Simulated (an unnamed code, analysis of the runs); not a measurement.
# Scatterers in a linear Cu chain, part 3 of 6

Which defect blocks the current most, and in which spin?

unnamed code; DFT LDA, plane waves, PAW; relaxation of a chain's period (the session's first sound run).

So far, absolute moment (μB): step 4 (relaxation of the scattering region, k-mesh 1×1×2, spin …) 0.856.

### Step 5. Transmission between the leads, k-mesh 1×1×4, spin collinear

This step: DFT LDA, plane waves, PAW; transmission of a junction in a chain (unnamed code).

The cell is now read as a scatterer between two semi-infinite leads, named by two sites one period apart. The scattering states in its self-consistent potential are matched to the leads' states at each energy. One point across is taken, as for a wire in vacuum.

Contents of input.yaml:

```yaml
crystal:
  lattice:
    - [7.5, 0.0, 0.0]
    - [0.0, 7.5, 0.0]
    - [0.0, 0.0, 30.1425091194]
  atoms:
    - { symbol: Cu, position: [0.5, 0.5, 0.0] }
    - { symbol: Cu, position: [0.5, 0.5, 0.073477904] }
    - { symbol: Cu, position: [0.5, 0.5, 0.146955808] }
    - { symbol: Cu, position: [0.5, 0.5, 0.220433712] }
    - { symbol: Cu, position: [0.5, 0.5, 0.2968334085] }
    - { symbol: Cu, position: [0.5, 0.5, 0.3733767101] }
    - { symbol: La, position: [0.5, 0.5, 0.4617056304], spin: 0.14 }
    - { symbol: Cu, position: [0.5, 0.5, 0.5500074313] }
    - { symbol: Cu, position: [0.5, 0.5, 0.6265359521] }
    - { symbol: Cu, position: [0.5, 0.5, 0.7027467325] }
    - { symbol: Cu, position: [0.5, 0.5, 0.779566288] }
    - { symbol: Cu, position: [0.5, 0.5, 0.853044192] }
    - { symbol: Cu, position: [0.5, 0.5, 0.926522096] }
magnetization:
  spin_polarized: true
kpoints:
  mp_grid: { grid: [1, 1, 4] }
scf:
  occupations: { method: fermi_dirac, width: 0.05 }
hamiltonian:
  xc: lda
output:
  transmission:
    e_range: [-2, 2]
    de: 0.035
    kmesh: [1, 1]
    reduced_basis: true
    leads: [[12, 0]]
  dos: { projected: true, e_range: [-4, 3] }
  write_potential: true
  write_density: true
  volumetric_format: npy
  elf: true
```

The run is started by

```bash
dft run input.yaml --threads 4 --pin off --max-ram 8192MiB --backend cpu --events-out ev --progress --plain --runs-dir out
```

Numbers of over 12 decimals in the logs are rounded to 6 here.

Log:

```text
La: projections on atomic orbitals take those of the free atom [Kr 4d10] 4f0 5s2 5p6 5d1 6s2, of charge +0.00 (hamiltonian.pseudopotentials.projection_atoms); the dataset's partial waves leave at most 1.9e-5 of an orbital's norm unspanned inside its sphere
[...]
Crystal: 13 atoms, lattice volume = 1695.516 Å³
Basis set: ecut = 420 eV, 33197 PW (Γ)
Bands: 144, of which v1, the nominal top of the filled ones, is band 120 counted from 1 (119 counted from 0)
Symmetry: 8 space group operations
[...]
k-points: 3 of 4 (time reversal used)
[...]
Starting moments: Σ|m| = 0.14 μB on 1 of 13 sites
[...]
SCF iter   1: F=—  HF=-84716.927426 eV  |F-HF|=—  |Δ(HF+E_count)|=         —  Δρ=2.56e-2 (↑2.56e-2 ↓2.55e-2)  dr2=3.06e1  dr2_m=1.25e-2  M=0.011 μB ∫|m|=0.054 μB  β_m=0.30  ethr=3.10e-3  ⟨swp⟩=8.0  Hψ=3721  notcnv=0  defer=2
[...]
SCF iter  56: F=-84711.836653 eV  HF=-84711.836653 eV  |F-HF|=5.50e-9  |Δ(HF+E_count)|=  6.98e-10  Δρ=3.46e-7 (↑3.46e-7 ↓2.36e-7)  dr2=6.52e-9  dr2_m=1.81e-10  M=0.790 μB ∫|m|=0.863 μB  ethr=5.04e-12  ⟨swp⟩=2.0  Hψ=1601  notcnv=0
SCF 1 converged in 56 iterations: F = -84711.836653 eV  dr2 = 6.52e-9
[...]
transmission: 76 of 456 steps passed
transmission: 114 of 456 steps passed
[...]
transmission: 456 of 456 steps passed
SCF converged after 56 iterations
Magnetization: 0.7898 μB (119.8949 up, 119.1051 down)
Absolute magnetization: 0.8801 μB (∫|ρ↑−ρ↓|, with the PAW one-centre terms)
[...]
Per-site moments (μB) at R_I (Å): [(-0.00093943, 0.913608), (-0.000897329, 0.913608), (-0.000906697, 0.913608), (-0.00371562, 0.913608), (-0.00746846, 0.949937), (0.00503184, 0.951723), (0.146552, 1.097926), (0.00509115, 0.951539), (-0.00763459, 0.947588), (-0.00388071, 0.947588), (-0.000741575, 0.913608), (-0.000813203, 0.913608), (-0.000911273, 0.913608)]
Free energy (F): -84711.836653 eV
[...]
Internal energy: -84711.682977 eV  (E = F + TS)
E sigma→0 (E₀):  -84711.759815 eV
Entropy (-TS):   -0.153676 eV (-11.821 meV/atom)
Fermi energy:    -2.839591 eV
[...]
--- Band table (eV; the first three rows and the last of 6) ---
  k-point 0 ↑: bands = [... 116 lower, -3.0031, -2.9615, -2.9615, -2.8961, -2.6362, -2.6362, -2.6155, -2.5503, ... 20 higher]
  k-point 1 ↑: bands = [... 116 lower, -3.0036, -2.9598, -2.9598, -2.9016, -2.7679, -2.6362, -2.6362, -2.5503, ... 20 higher]
  k-point 2 ↑: bands = [... 116 lower, -3.0076, -2.9749, -2.9581, -2.9581, -2.8682, -2.6362, -2.6362, -2.5503, ... 20 higher]
  k-point 2 ↓: bands = [... 116 lower, -3.0052, -2.9598, -2.9598, -2.9382, -2.5441, -2.5441, -2.4360, -2.4075, ... 20 higher]
--- Transmission ---
  basis      : 497 plane waves across, 38 finite elements along
  points     : 1, standing for a mesh of 1 x 1
[...]
crystal 0  : Cu1, at the sites [12, 0], period 2.2148 Å, over 15.50 Å; its Hamiltonian steps by up to 10.5 meV
[...]
filled         : 37.6 meV over the level at which it is neutral
    channels       : 1.000000e0 up, 1.000000e0 down
[...]
junction   : crystal 0 to crystal 0, 0.41 to 28.34 Å
    transmission   : 6.957729e-1 up, 8.200666e-1 down
    error estimate : 1.620620e-5 up, 2.521249e-5 down from the reduction of the transverse basis, at the most 5.226235e-4 at -0.565000 eV
    conductance    : 1.0297e14 S/m² at 300 K (1.0457e14 on every other energy)
    error estimate : 1.6 % from the energy spacing and 0.0 % from band edges of the leads and from resonances (wavevectors taken as independent; lower de), 0.0 % from the reduction of the transverse basis, 6.5 % from the steps of its leads' Hamiltonians or their offsets (lay more layers), 0.3 % from the distance to neutral
    resistance     : 3.3035e-3 Ω µm² beyond half of each lead's own
```

The job ended after 4.6 min (4 threads of Arm Neoverse V2, shared host; peak memory 4.3 GiB; 16 min of CPU time).

Numbers from this step:

```yaml
energy_at_zero_smearing: -84711.7598 eV
total_moment: 0.7898 μB
absolute_moment: 0.8801 μB
transmission_at_the_energy_nearest_the_fermi_level_spin_up: 0.6958
transmission_at_the_energy_nearest_the_fermi_level_spin_down: 0.8201
channels_at_the_energy_nearest_the_fermi_level_spin_up: 1
channels_at_the_energy_nearest_the_fermi_level_spin_down: 1
step_of_the_lead_s_hamiltonian: 10.5 meV
conductance_of_the_junction: 0.7475 G₀
```

Table of transmission by energy, zero at the Fermi level:

| energy (eV) | spin up | spin down |
| --- | --- | --- |
| -2.000 | 0.899 | 0.920 |
| -1.790 | 0.967 | 0.971 |
| -1.615 | 1.05 | 1.04 |
| -1.405 | 0.959 | 0.957 |
| -1.195 | 0.296 | 0.278 |
| -0.985 | 0.424 | 0.389 |
| -0.810 | 0.739 | 0.689 |
| -0.600 | 0.892 | 0.856 |
| -0.495 | 0.903 | 0.869 |
| -0.390 | 0.894 | 0.860 |
| -0.215 | 0.890 | 0.843 |
| -0.075 | 0.999 | 0.836 |
| -0.005 | 0.696 | 0.820 |
| 0.065 | 0.748 | 0.806 |
| 0.205 | 0.706 | 0.771 |
| 0.415 | 0.275 | 0.416 |
| 0.590 | 0.653 | 0.0106 |
| 0.800 | 0.987 | 0.899 |
| 1.010 | 1.000 | 0.993 |
| 1.185 | 1.000 | 0.999 |
| 1.395 | 0.999 | 1.000 |
| 1.605 | 0.998 | 0.999 |
| 1.815 | 0.997 | 0.999 |

Table of open channels of the lead by energy, zero at the Fermi level:

| energy (eV) | spin up | spin down |
| --- | --- | --- |
| -2.000 | 3 | 3 |
| -1.895 | 3 | 3 |
| -1.790 | 3 | 3 |
| -1.685 | 3 | 3 |
| -1.615 | 3 | 3 |
| -1.510 | 3 | 3 |
| -1.405 | 3 | 3 |
| -1.300 | 3 | 3 |
| -1.195 | 4 | 4 |
| -1.090 | 4 | 4 |
| -0.985 | 6 | 6 |
| -0.915 | 6 | 6 |
| -0.810 | 6 | 6 |
| -0.705 | 6 | 6 |
| -0.600 | 6 | 6 |
| -0.495 | 4 | 4 |
| -0.390 | 4 | 4 |
| -0.285 | 4 | 4 |
| -0.215 | 4 | 4 |
| -0.110 | 3 | 3 |
| -0.005 | 1 | 1 |
| 0.100 | 1 | 1 |
| 0.205 | 1 | 1 |
| 0.310 | 1 | 1 |
| 0.415 | 1 | 1 |
| 0.485 | 1 | 1 |
| 0.590 | 1 | 1 |
| 0.695 | 1 | 1 |
| 0.800 | 1 | 1 |
| 0.905 | 1 | 1 |
| 1.010 | 1 | 1 |
| 1.115 | 1 | 1 |
| 1.185 | 1 | 1 |
| 1.290 | 1 | 1 |
| 1.395 | 1 | 1 |
| 1.500 | 1 | 1 |
| 1.605 | 1 | 1 |
| 1.710 | 1 | 1 |
| 1.815 | 1 | 1 |
| 1.885 | 1 | 1 |

Projected DOS an atom over height of the atomic layer and energy from the Fermi level. Layers: Cu Cu Cu Cu Cu Cu La Cu Cu Cu Cu Cu Cu (hydrogen named only where alone); broadened by a Gaussian of 0.15 eV, since few k-points sample the long cell.

Ten even steps from '_' (0.1 states/eV) to '@' (37.3 states/eV), each cell a mean:
```
__________________________
__________________________
____________..____________
____________##____________
____________@@____________
____________--____________
____________________..____
........__________........
::::::--__________--::::::
::::::::::______::::::::::
......__--______--__......
________..______..________
________..______..________
__________________________
__________________________
__________::__::__________
__________..__..__________
__________..__..__________
__________..__..__________
__________________________
__________________________
__________________________
```
Columns: height of the atomic layer (Å) from 0 to 27.9 (not evenly spaced); rows upwards: energy from the Fermi level (eV) from -3.98 to 1.47.

Spin density in the ca plane at fractional y = 0.500, with atoms of Cu and La within 0.2 Å of it.

Ten even steps from '0' (-0.025 e/Å³) to '9' (0.081 e/Å³), each cell a mean:
```
22222222222222222222222222222222222222222222
22222222222222222222222222222222222222222222
22222222222222222222222222222222222222222222
22222222222222222222222223332222222222222222
22222222222222222222222233333222222222222222
22222222222222222222222234433222222222222222
22222222222222222222222234432222222222222222
22222222222222222222222223322222222222222222
22222222222212222222223554445432222222212222
22222112222101222322234897789632223222100222
22222212222111222222224676677532222222111222
22222222222222222222223333333322222222222222
22222222222222222222222234432222222222222222
22222222222222222222222234433222222222222222
22222222222222222222222234433222222222222222
22222222222222222222222233332222222222222222
22222222222222222222222222322222222222222222
22222222222222222222222222222222222222222222
22222222222222222222222222222222222222222222
22222222222222222222222222222222222222222222
```
Columns run along c (16.0 Å, from fractional 0.15 to 0.68 of the cell), rows up along a (7.5 Å). Atoms in or near the plane, at fractional coordinates: Cu at (0.22, 0.50), Cu at (0.30, 0.50), Cu at (0.37, 0.50), La at (0.46, 0.50), Cu at (0.55, 0.50), Cu at (0.63, 0.50).

ELF in the ca plane at fractional y = 0.500, with atoms of Cu and La within 0.2 Å of it. It is the smooth field of the valence electrons, not physical close to the nuclei.

Ten even steps from '0' (0.00) to '9' (0.90), each cell a mean:
```
00000000000000000000001479985200000000000000
00000000000000000000001478975200000000000000
00000000000000000000001357764100000000000000
10000011000110000111111134432111111000011000
11111111111111111122221112211122222111111111
22222222222222222223431012210134332222222222
22222222222222222222342136641134322222222222
22222222222222222122233379985243222232222222
42222342222243222244234686687432343222243222
95222695222496222388324881058532695222497222
74222474222375222366224783278532474222375222
22222222222222222222233588886332222222222222
22222122222122232222342258863243222232222222
22222222222222222223442013421134322222222222
11111112111221111223331011210123322211122222
11101111111111101112211123321112221101111111
00000000000000000000001246653110100000000000
00000000000000000000001368874200000000000000
00000000000000000000001479985200000000000000
00000000000000000000001489986200000000000000
```
Columns run along c (16.0 Å, from fractional 0.15 to 0.68 of the cell), rows up along a (7.5 Å). Atoms in or near the plane, at fractional coordinates: Cu at (0.22, 0.50), Cu at (0.30, 0.50), Cu at (0.37, 0.50), La at (0.46, 0.50), Cu at (0.55, 0.50), Cu at (0.63, 0.50).

Valence density in the ca plane at fractional y = 0.500, with atoms of Cu and La within 0.2 Å of it. It is the smooth field of the valence electrons, not physical close to the nuclei.

Ten steps, logarithmic in the rise over the least value, from '0' (0 e/Å³) to '9' (54 e/Å³), each cell a mean:
```
00000000000000000000000000000000000000000000
00000000000000000000000000000000000000000000
00000000000000000000000000000000000000000000
00000000000000000000000000000000000000000000
00000000000000000000000000000000000000000000
00000000000000000000000000000000000000000000
00000000000000000000000001100000000000000000
21000121000121000122100012221000121000121000
64112564101465211366311123322112565101465211
97313897312798412599511222222113897312798411
86213786212687311488411123322112786212687311
42101342101243100243200122221001343101243100
10000010000010000011000011110000010000010000
00000000000000000000000000000000000000000000
00000000000000000000000000000000000000000000
00000000000000000000000000000000000000000000
00000000000000000000000000000000000000000000
00000000000000000000000000000000000000000000
00000000000000000000000000000000000000000000
00000000000000000000000000000000000000000000
```
Columns run along c (16.0 Å, from fractional 0.15 to 0.68 of the cell), rows up along a (7.5 Å). Atoms in or near the plane, at fractional coordinates: Cu at (0.22, 0.50), Cu at (0.30, 0.50), Cu at (0.37, 0.50), La at (0.46, 0.50), Cu at (0.55, 0.50), Cu at (0.63, 0.50).

By hand: the program gives 1.0297 × 10^14 S/m² over the cell's cross-section of 56.25 Å² = 5.625 × 10^-19 m², so one cell conducts 5.792 × 10^-5 S. Divided by G0 = 2e²/h = 7.748 × 10^-5 S this is 0.748 G0, a resistance of 17.3 kΩ.

The conductance is 0.748 G₀, with 1 spin-up and 1 spin-down channels open in the lead. The lead's Hamiltonian steps by 10.5 meV, which the program lets pass, though it counts in the error estimate. The largest term of the program's error estimate is 6 %.

### Step 6. Conductance and thermopower from T(E)

This step: Landauer integrals over the computed T(E), interpolated linearly between its energies (analysis of the runs above).

Conductance and thermopower are moments of T(E) over the thermal window; sliding the window along E stands for a gate that leaves T(E) rigid.

Numbers from this step:

```
conductance at 300 K, interpolated from T(E) : 0.7519 G₀
thermopower at 300 K                         : -0.1841 μV/K
Lorenz number over L0                        : 1.058
spin polarisation of the transmission        : -7.706 %
```

T(E) held rigid; rough near sharp steps of T(E). Conductance at 300 K against shift of the leads' level:

| shift of the leads' level (eV) | conductance at 300 K (G₀) |
| --- | --- |
| -1.65 | 1.02 |
| -1.55 | 1.03 |
| -1.45 | 0.985 |
| -1.40 | 0.936 |
| -1.30 | 0.703 |
| -1.20 | 0.338 |
| -1.10 | 0.248 |
| -1.05 | 0.295 |
| -0.95 | 0.477 |
| -0.85 | 0.653 |
| -0.75 | 0.775 |
| -0.65 | 0.849 |
| -0.60 | 0.869 |
| -0.50 | 0.884 |
| -0.40 | 0.878 |
| -0.30 | 0.869 |
| -0.20 | 0.870 |
| -0.15 | 0.875 |
| -0.05 | 0.780 |
| 0.05 | 0.767 |
| 0.15 | 0.757 |
| 0.20 | 0.736 |
| 0.30 | 0.658 |
| 0.40 | 0.446 |
| 0.50 | 0.248 |
| 0.60 | 0.386 |
| 0.65 | 0.546 |
| 0.75 | 0.852 |
| 0.85 | 0.963 |
| 0.95 | 0.990 |
| 1.05 | 0.997 |
| 1.10 | 0.999 |
| 1.20 | 0.999 |
| 1.30 | 0.999 |
| 1.40 | 0.999 |
| 1.45 | 0.999 |
| 1.55 | 0.999 |
| 1.65 | 0.998 |

T(E) held rigid; rough near sharp steps of T(E). Thermopower at 300 K against shift of the leads' level:

| shift of the leads' level (eV) | thermopower at 300 K (μV/K) |
| --- | --- |
| -1.65 | -2.97 |
| -1.55 | 1.49 |
| -1.40 | 10.6 |
| -1.30 | 35.9 |
| -1.20 | 52.4 |
| -1.10 | -11.1 |
| -0.95 | -29.3 |
| -0.85 | -16.8 |
| -0.75 | -9.18 |
| -0.65 | -4.46 |
| -0.50 | -0.143 |
| -0.40 | 0.747 |
| -0.30 | 0.437 |
| -0.15 | 0.836 |
| -0.05 | 11.3 |
| 0.05 | -1.28 |
| 0.15 | 3.10 |
| 0.30 | 13.8 |
| 0.40 | 45.5 |
| 0.50 | 8.87 |
| 0.65 | -45.4 |
| 0.75 | -17.4 |
| 0.85 | -4.22 |
| 0.95 | -1.02 |
| 1.10 | -0.138 |
| 1.20 | -0.0253 |
| 1.30 | 0.0105 |
| 1.40 | 0.0218 |
| 1.55 | 0.0251 |
| 1.65 | 0.0248 |

The two levels move by half the bias each and T(E) is held rigid. Current from the zero-bias T(E) against bias:

| bias (V) | current from the zero-bias T(E) (μA) |
| --- | --- |
| 0.000 | 0 |
| 0.100 | 5.88 |
| 0.200 | 12.0 |
| 0.300 | 18.4 |
| 0.400 | 24.6 |
| 0.500 | 30.8 |
| 0.600 | 36.8 |
| 0.700 | 42.6 |
| 0.800 | 48.0 |
| 0.900 | 52.8 |
| 1.000 | 57.3 |
| 1.100 | 61.7 |
| 1.200 | 66.4 |
| 1.300 | 71.5 |
| 1.400 | 77.2 |
| 1.500 | 83.4 |
| 1.600 | 89.7 |
| 1.700 | 96.1 |
| 1.800 | 102 |
| 1.900 | 108 |
| 2.000 | 114 |

By hand, Mott's formula: S = −(π²k²T/3e) d ln T/dE, and π²k²T/3e = 7.33 μV/K × eV at 300 K. The computed T is 1.83 at -0.075 eV and 1.55 at +0.065 eV (both spins added), so d ln T/dE ≈ -1.18 per eV and S ≈ 8.67 μV/K, against -0.184 from the integrals.

The thermopower is -0.184 μV/K. The Lorenz ratio is 1.06, where the Wiedemann-Franz law gives 1. Moving the level by up to 0.1 eV either way gives -1.3 to 11 μV/K.

[end of part 3 of 6]

[Logs are printed without paths, hosts, clocks, repeated set-up lines and the standing remarks that a program may print on its own settings, such as how far it seeks lower states.]

[Hosts, paths, dates, database ids (printed as entryN), source tags and the programs' standing remarks are cut or masked in the printed files.]
